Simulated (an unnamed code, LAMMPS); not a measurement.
# Forces in glassy nearly rigid 56SnO2-44SiO2 (mol %) at 1800 K (855 atoms) up the ladder of functionals, part 2 of 3

What does exact exchange change in glassy nearly rigid 56SnO2-44SiO2 (mol %) at 1800 K (855 atoms)?

unnamed code; Kohn-Sham DFT, PBE, PAW (set soft_1), plane waves.

The cell: 160 Sn, 125 Si and 570 O. The network of bonds at the start is that of the classical potential that made the cell. Sampling is at Γ alone, for a cell whose shortest periodic width is 23 Å.

So far. Step 4 (Functional r2SCAN (500 eV)): Forces differ from the reference by 154 meV/Å r.m.s., 6.6 % of their size; the pressure by -5.8 GPa. It took 69 s and 22 cycles; the reference's time can't be set against it, since the two runs asked for unlike analyses.

## (5) Functional LDA

LDA has no gradient correction and tends to overbind. Besides, the PAW files stay those made for the reference's functional, with frozen core and local potential made anew for this one.

This step: Kohn-Sham DFT, LDA, PAW (set soft_1), plane waves (unnamed code).

Input file input.yaml:

```yaml
crystal:
  lattice:
    - [23.0499, 0.0, 0.0]
    - [0.0, 23.0499, 0.0]
    - [0.0, 0.0, 23.0499]
  atoms:
    [... the 855 atom lines of step 3 ...]
kpoints:
  mp_grid: { grid: [1, 1, 1] }
hamiltonian:
  xc: lda
  pseudopotentials: { kind: paw, paw: { folder: soft_1 }, xc_functional: pbe }
scf:
  occupations: { method: fermi_dirac, width: 0.155 }
output:
  forces: true
  stress: true
  populations: true
  dos:
    method: { smearing: { sigma: 0.08 } }
    de: 0.1
    projected: { site_lists: { O: [O], Si: [Si], Sn: [Sn] } }
  eigenvalues: true
```

On the command line:

```
dft run input.yaml --threads 32 --pin off --max-ram 143360MiB --backend cuda --events-out ev --progress --plain --runs-dir out
```

Numbers of over 12 decimals in the logs are rounded to 6 here.

Output:

```text
[...]
GPU FFT provider: cuFFT
GPU libraries: cuBLAS 13.8.1, cuFFT 12.4.0, cuSOLVER 12.3.2
[...]
Crystal: 855 atoms, lattice volume = 12246.363 Å³
Basis set: ecut = 420 eV, 239553 PW (Γ)
Bands: 4016, of which v1, the nominal top of the filled ones, is band 3080 counted from 1 (3079 counted from 0)
Symmetry: 1 space group operations
[...]
k-points: 1
[...]
GPU buffer pool allocated for 4096000 grid points (all kernels)
[...]
SCF iter   1: F=—  HF=-1333601.020264 eV  |F-HF|=—  |Δ(HF+E_count)|=         —  Δρ=8.58e-2  dr2=9.48e2  ethr=3.10e-3  ⟨swp⟩=5.0  Hψ=17043  notcnv=0  defer=736
[...]
SCF iter  21: F=—  HF=-1333336.092160 eV  |F-HF|=—  |Δ(HF+E_count)|=   3.19e-8  Δρ=1.12e-6  dr2=1.61e-7  ethr=8.02e-12  ⟨swp⟩=2.0  Hψ=5175  notcnv=0  defer=703
SCF iter  22: F=-1333336.092160 eV  HF=-1333336.092160 eV  |F-HF|=4.98e-8  |Δ(HF+E_count)|=   1.33e-8  Δρ=6.69e-7  dr2=5.64e-8  ethr=1.62e-12  ⟨swp⟩=16.0  Hψ=20325  notcnv=0
SCF 1 converged in 22 iterations: F = -1333336.092160 eV  dr2 = 5.64e-8
[...]
SCF converged after 22 iterations
Free energy (F): -1333336.092160 eV
[...]
Internal energy: -1333332.182826 eV  (E = F + TS)
E sigma→0 (E₀):  -1333334.137493 eV
Entropy (-TS):   -3.909334 eV (-4.572 meV/atom)
Fermi energy:    5.426123 eV
[...]
Σ components = -1333336.092160   (vs F -1333336.092160, Δ=0.00e0)
--- Forces (eV/Å), atoms counted from 1 ---
[... 855 lines of forces left out ...]
  max |Σ_I F_I| component: 6.03e-4 eV/Å
--- Stress (GPa, compression-positive) ---
       -3.888320       0.604813       0.232366
        0.604813      -2.696208       0.677365
        0.232366       0.677365      -4.027340
  P = ⅓ Tr σ = -3.5373 GPa (-35.373 kbar)
--- Band table (eV) ---
[... left out ...]
--- Löwdin populations: 855 sites ---
  site symbol       q [e]
[... 855 lines, one an atom, left out ...]
  spilling = 0.008032 (of n_electrons = 6160.000000)
```

It took 46 s on 1 × NVIDIA GB200 with 32 threads of Arm Neoverse V2, shared host; peak memory 10 GiB; 4.3 min of CPU time.

That memory is the host's; the program planned up to 90 GiB on the GPU.

Keys that differ from the reference: hamiltonian.pseudopotentials.xc_functional = "pbe" and hamiltonian.xc = "lda".

Forces differ from the reference by 186 meV/Å r.m.s., 7.9 % of their size; the pressure by -7.9 GPa.

## (6) Functional HSE06, support functions

HSE06 mixes in a quarter of exact exchange at short range, which counters self-interaction, at a higher cost. Besides, the program derives a nominal cutoff of 464 eV for this run, against the reference's 420 and the basis becomes support functions.

This step: Kohn-Sham DFT, HSE06, PAW (set soft_1), localised support functions (medium) (unnamed code).

input.yaml, the sections that differ from step 5:

```yaml
hamiltonian:
  xc: hse06
  pseudopotentials: { kind: paw, paw: { folder: soft_1 } }
scf:
  occupations: { method: fermi_dirac, width: 0.155 }
  eigensolver: { kind: { support_functions: { accuracy: medium } } }
  mixing: { beta: 0.2 }
  max_iter: 150
output:
  forces: true
  stress: true
  populations: true
  dos:
    method: { smearing: { sigma: 0.08 } }
    de: 0.1
    projected: { site_lists: { O: [O], Si: [Si], Sn: [Sn] } }
# crystal, kpoints: as in step 5
```

Output:

```text
Warning: scf.eigensolver.kind.support_functions: disabling space-group detection — the functions' gradient is summed over unrotated k-points, so no spatial operation reduces the k-mesh or symmetrises the density; time reversal is kept, so that k and −k are solved as one point where they differ and the mesh holds both, and exact exchange and, on two spinor components, a DFT+U term hold to it where the run has them: [...]
Warning: basis.ecutwfc = 464 eV, auto-derived: no grid that the accuracy of the support functions lays serves the files at the lower one that their records recommend; a deck with other species or settings can derive another value
settings of this run that can trade accuracy for cost: scf.eigensolver.kind.support_functions [...]
[...]
GPU FFT provider: cuFFT
GPU libraries: cuBLAS 13.8.1, cuFFT 12.4.0, cuSOLVER 12.3.2
[...]
Crystal: 855 atoms, lattice volume = 12246.363 Å³
Basis set: ecut = 464 eV, 278177 PW (Γ), exchange–correlation on 360×360×360 points (8 copies of the dense FFT grid, shifted against one another)
Bands: 3794, of which v1, the nominal top of the filled ones, is band 3080 counted from 1 (3079 counted from 0)
Symmetry: 1 space group operations
k-points: 1
[...]
GPU buffer pool allocated for 5832000 grid points (all kernels)
Eigensolver: Support functions (medium, 132×132×132 points, laid for a spacing of at most 0.189343 Å, radius 4.039562 Å, 3 sites without an atom, 1 species' potentials softened for the grid, 3 wholly corrected for its errors in the mean over positions, [...]
[...]
Frozen-core exchange: fock
SCF iter   1: F=—  HF=-1367074.735579 eV  |F-HF|=—  |Δ(HF+E_count)|=         —  Δρ=1.19e-1  dr2=1.53e3  ethr=1.00e-1
[...]
SCF iter  20: F=—  HF=-1367412.755525 eV  |F-HF|=—  |Δ(HF+E_count)|=   3.91e-5  Δρ=4.86e-6  dr2=2.79e-6  ethr=8.33e-11  κ⁻¹=9.3e-5(r=8)
SCF iter  21: F=-1367412.755554 eV  HF=-1367412.755555 eV  |F-HF|=4.30e-7  |Δ(HF+E_count)|=   2.92e-5  Δρ=2.37e-6  dr2=7.35e-7  ethr=4.52e-11
Other occupations of the levels around the gap were neither tried nor checked: 26 levels are partially occupied, more than are checked
SCF 1 converged in 21 iterations: F = -1367412.859012 eV  dr2 = 7.35e-7
[...]
output.dos: on the support functions the solved levels are converged up to 7.483 eV from the Fermi level, so that the curves end at 6.983 eV, below the run's highest bands: a larger scf.n_extra_bands or scf.max_iter (beside forces or a stress its default or more) can extend them
SCF converged after 21 iterations
Stability not checked: this state was not tested for a lower state beside it, because the mixer in use, unlike msr1, does not test its closes by its own steps (another_mixer; see scf.mixing.algorithm and scf.lower_state_search)
Free energy (F): -1367412.859012 eV
Frozen-core exchange: fock
[...]
Internal energy: -1367412.014716 eV  (E = F + TS)
E sigma→0 (E₀):  -1367412.436864 eV
Entropy (-TS):   -0.844296 eV (-0.987 meV/atom)
Fermi energy:    5.552223 eV
[...]
Σ components = -1367412.859012   (vs F -1367412.859012, Δ=0.00e0)
Long-range exchange: its coarse grid errs by some 9.3e-4 eV a cell, by an estimate without the compensation charges of PAW files and what lies past its reach
--- Forces (eV/Å), atoms counted from 1 ---
[... 855 lines of forces left out ...]
  max |Σ_I F_I| component: 2.67e-3 eV/Å
--- Stress (GPa, compression-positive) ---
       -2.639231       0.597528       0.278642
        0.597528      -1.605621       0.707474
        0.278642       0.707475      -2.926994
  P = ⅓ Tr σ = -2.3906 GPa (-23.906 kbar)
--- Band table (eV) ---
[... left out ...]
  guard bands above this table: 308 of the run's 3794 bands (output.publish_guard_bands: true publishes all)
--- Löwdin populations: 855 sites ---
  site symbol       q [e]
[... 855 lines, one an atom, left out ...]
  spilling = 0.008219 (of n_electrons = 6160.000000)
```

Run time: 2 min. Hardware: 1 × NVIDIA GB200 with 32 threads; peak memory 12 GiB.

That memory is the host's; the program planned up to 61.7 GiB on the GPU.

The program notes that the band table was not solved further than the SCF left it and it switched symmetry off.

Keys that differ from the reference: hamiltonian.xc = "hse06", support_functions.accuracy = "medium", scf.max_iter = 150 and scf.mixing.beta = 0.2.

Forces differ from the reference by 257 meV/Å r.m.s., 11 % of their size; the pressure by -6.8 GPa. It took 2 min and 21 cycles; the reference's time can't be set against it, since the two runs asked for unlike analyses.

## (7) Functional PBEsol

PBEsol restores the gradient expansion of exchange for slowly varying densities and usually gives shorter bonds in solids than PBE. Besides, the PAW files stay those made for the reference's functional, with frozen core and local potential made anew for this one.

This step: Kohn-Sham DFT, PBEsol, PAW (set soft_1), plane waves (unnamed code).

input.yaml, the sections that differ from step 6:

```yaml
hamiltonian:
  xc: pbesol
  pseudopotentials: { kind: paw, paw: { folder: soft_1 }, xc_functional: pbe }
scf:
  occupations: { method: fermi_dirac, width: 0.155 }
output:
  forces: true
  stress: true
  populations: true
  dos:
    method: { smearing: { sigma: 0.08 } }
    de: 0.1
    projected: { site_lists: { O: [O], Si: [Si], Sn: [Sn] } }
  eigenvalues: true
# crystal, kpoints: as in step 6
```

Output:

```text
[...]
GPU FFT provider: cuFFT
GPU libraries: cuBLAS 13.8.1, cuFFT 12.4.0, cuSOLVER 12.3.2
[...]
Crystal: 855 atoms, lattice volume = 12246.363 Å³
Basis set: ecut = 420 eV, 239553 PW (Γ), exchange–correlation on 320×320×320 points (8 copies of the dense FFT grid, shifted against one another)
Bands: 4016, of which v1, the nominal top of the filled ones, is band 3080 counted from 1 (3079 counted from 0)
Symmetry: 1 space group operations
[...]
k-points: 1
[...]
GPU buffer pool allocated for 4096000 grid points (all kernels)
[...]
SCF iter   1: F=—  HF=-1349608.394560 eV  |F-HF|=—  |Δ(HF+E_count)|=         —  Δρ=8.65e-2  dr2=9.60e2  ethr=3.10e-3  ⟨swp⟩=5.0  Hψ=17072  notcnv=0  defer=736
[...]
SCF iter  22: F=—  HF=-1349361.109142 eV  |F-HF|=—  |Δ(HF+E_count)|=   7.45e-9  Δρ=1.02e-6  dr2=1.39e-7  ethr=1.62e-12  ⟨swp⟩=16.0  Hψ=21190  notcnv=0
SCF iter  23: F=-1349361.109142 eV  HF=-1349361.109142 eV  |F-HF|=1.98e-8  |Δ(HF+E_count)|=   2.33e-9  Δρ=5.13e-7  dr2=3.01e-8  ethr=1.62e-12  ⟨swp⟩=3.0  Hψ=8855  notcnv=0
SCF 1 converged in 23 iterations: F = -1349361.109142 eV  dr2 = 3.01e-8
[...]
SCF converged after 23 iterations
Free energy (F): -1349361.109142 eV
[...]
Internal energy: -1349357.420033 eV  (E = F + TS)
E sigma→0 (E₀):  -1349359.264587 eV
Entropy (-TS):   -3.689109 eV (-4.315 meV/atom)
Fermi energy:    5.720079 eV
[...]
Σ components = -1349361.109142   (vs F -1349361.109142, Δ=0.00e0)
--- Forces (eV/Å), atoms counted from 1 ---
[... 855 lines of forces left out ...]
  max |Σ_I F_I| component: 4.18e-5 eV/Å
--- Stress (GPa, compression-positive) ---
        0.197039       0.635575       0.220516
        0.635575       1.534990       0.717234
        0.220516       0.717234       0.037601
  P = ⅓ Tr σ = 0.5899 GPa (5.899 kbar)
--- Band table (eV) ---
[... left out ...]
--- Löwdin populations: 855 sites ---
  site symbol       q [e]
[... 855 lines, one an atom, left out ...]
  spilling = 0.008021 (of n_electrons = 6160.000000)
```

Run time: 46 s. Hardware: 1 × NVIDIA GB200 with 32 threads; peak memory 10 GiB; 4.3 min of CPU time.

That memory is the host's; the program planned up to 89.9 GiB on the GPU.

Keys that differ from the reference: hamiltonian.pseudopotentials.xc_functional = "pbe" and hamiltonian.xc = "pbesol".

Forces differ from the reference by 83 meV/Å r.m.s., 3.6 % of their size; the pressure by -3.8 GPa.

## (8) Cost against change

Differences are against the plane-wave reference (Kohn-Sham DFT, PBE, PAW (set soft_1), plane waves), whose r.m.s. force component is 2.34 eV/Å. Times are for 1 × NVIDIA GB200 with 32 threads of Arm Neoverse V2, shared host. The reference's time includes grids, which some other runs skip.

```csv
run,"Δ force, r.m.s. (meV/Å)",share of r.m.s. force (%),Δ pressure (GPa),cycles,time,host memory (GiB),planned on the GPU (GiB)
reference,-,-,-,22,48 s,10.0,90
functional r2SCAN (500 eV),154,6.59,-5.83,22,69 s,12,117
functional LDA,186,7.93,-7.93,22,46 s,10,90
"functional HSE06, support functions",257,11.0,-6.78,21,2 min,12,62
functional PBEsol,83.3,3.56,-3.80,23,46 s,10,90
```

## (9) The reference in detail

The comparisons rest on this run, so its electronic structure is set out here.

Neighbours are counted within 2.73 Å (O-Sn), 2.16 Å (O-Si), 2.84 Å (Sn-Sn).

Length of the force by element and coordination:

```
element  coordination  atoms  mean length of the force (eV/Å)  spread  least  most
      O           all    570                             2.86    2.11  0.128  14.1
      O             2    376                             3.05    2.17  0.128  14.1
      O             3    190                             2.50    1.96  0.159  13.6
      O             4      4                             2.33   0.969  0.870  3.35
     Si           all    125                             5.58    2.67   0.64  14.1
     Si             3      6                             4.92    1.40   2.75  7.32
     Si             4    118                             5.63    2.72   0.64  14.1
     Si             5      1                             3.73       0   3.73  3.73
     Sn           all    160                             3.28    1.52  0.363  9.32
     Sn             4     15                             3.53    1.61   1.06  6.42
     Sn             5     86                             3.11    1.54  0.363  9.32
     Sn             6     56                             3.48    1.44  0.781  6.91
     Sn             7      3                             3.15    1.36   1.25  4.31
```

Löwdin charges by element and coordination (they lack the spilled electrons, 0.057 e an atom on average):

```
element  coordination  atoms  mean charge (e)  spread   least    most
      O           all    570           -0.776  0.0312  -0.875  -0.684
      O             2    376           -0.779   0.033  -0.875  -0.684
      O             3    190           -0.772  0.0267   -0.84  -0.713
      O             4      4           -0.789  0.0253  -0.811  -0.747
     Si           all    125             1.67  0.0373    1.60    1.77
     Si             3      6             1.64    0.02    1.61    1.67
     Si             4    118             1.67  0.0369    1.60    1.77
     Si             5      1             1.60       0    1.60    1.60
     Sn           all    160             1.76  0.0562    1.58    1.96
     Sn             4     15             1.80  0.0617    1.72    1.96
     Sn             5     86             1.76  0.0569    1.58    1.89
     Sn             6     56             1.76  0.0499    1.64    1.88
     Sn             7      3             1.71  0.0325    1.68    1.76
```

States in the cell by windows of 1 eV, zero at the Fermi level; some projections on atomic orbitals stand beside the total:

| from (eV) | to (eV) | total | O p | Sn p | Sn s |
| --- | --- | --- | --- | --- | --- |
| -14 | -13 | 0.0 | 0.0 | 0.0 | 0.0 |
| -13 | -12 | 0.1 | 0.0 | 0.0 | 0.0 |
| -12 | -11 | 8.0 | 5.2 | 0.0 | 0.0 |
| -11 | -10 | 31.6 | 20.2 | 0.4 | 2.1 |
| -10 | -9 | 116.6 | 71.9 | 2.3 | 19.7 |
| -9 | -8 | 178.2 | 111.7 | 4.8 | 34.9 |
| -8 | -7 | 181.6 | 120.7 | 7.9 | 24.6 |
| -7 | -6 | 251.4 | 184.5 | 22.3 | 9.6 |
| -6 | -5 | 380.6 | 294.5 | 37.6 | 6.4 |
| -5 | -4 | 439.3 | 364.6 | 30.0 | 4.3 |
| -4 | -3 | 546.4 | 487.1 | 19.7 | 3.2 |
| -3 | -2 | 629.5 | 588.3 | 11.3 | 2.6 |
| -2 | -1 | 511.0 | 487.1 | 6.3 | 1.8 |
| -1 | 0 | 148.3 | 140.5 | 1.6 | 1.7 |
| 0 | 1 | 37.0 | 13.4 | 2.7 | 14.8 |
| 1 | 2 | 82.1 | 28.2 | 8.1 | 33.3 |
| 2 | 3 | 106.2 | 34.5 | 12.3 | 43.4 |
| 3 | 4 | 97.9 | 27.4 | 18.8 | 31.9 |
| 4 | 5 | 128.3 | 22.6 | 53.1 | 10.1 |

The curve was stored every 0.100 eV, coarse against its broadening of 0.08 eV, so these counts are rough.

Between -24 and -14 eV lie 2741 more states.

Not all projections were asked for or kept, so they needn't add up to the total.

[end of part 2 of 3]

[Logs are printed without paths, hosts, clocks, repeated set-up lines and the standing remarks that a program may print on its own settings, such as how far it seeks lower states.]

[Hosts, paths, dates, database ids (printed as entryN), source tags and the programs' standing remarks are cut or masked in the printed files.]
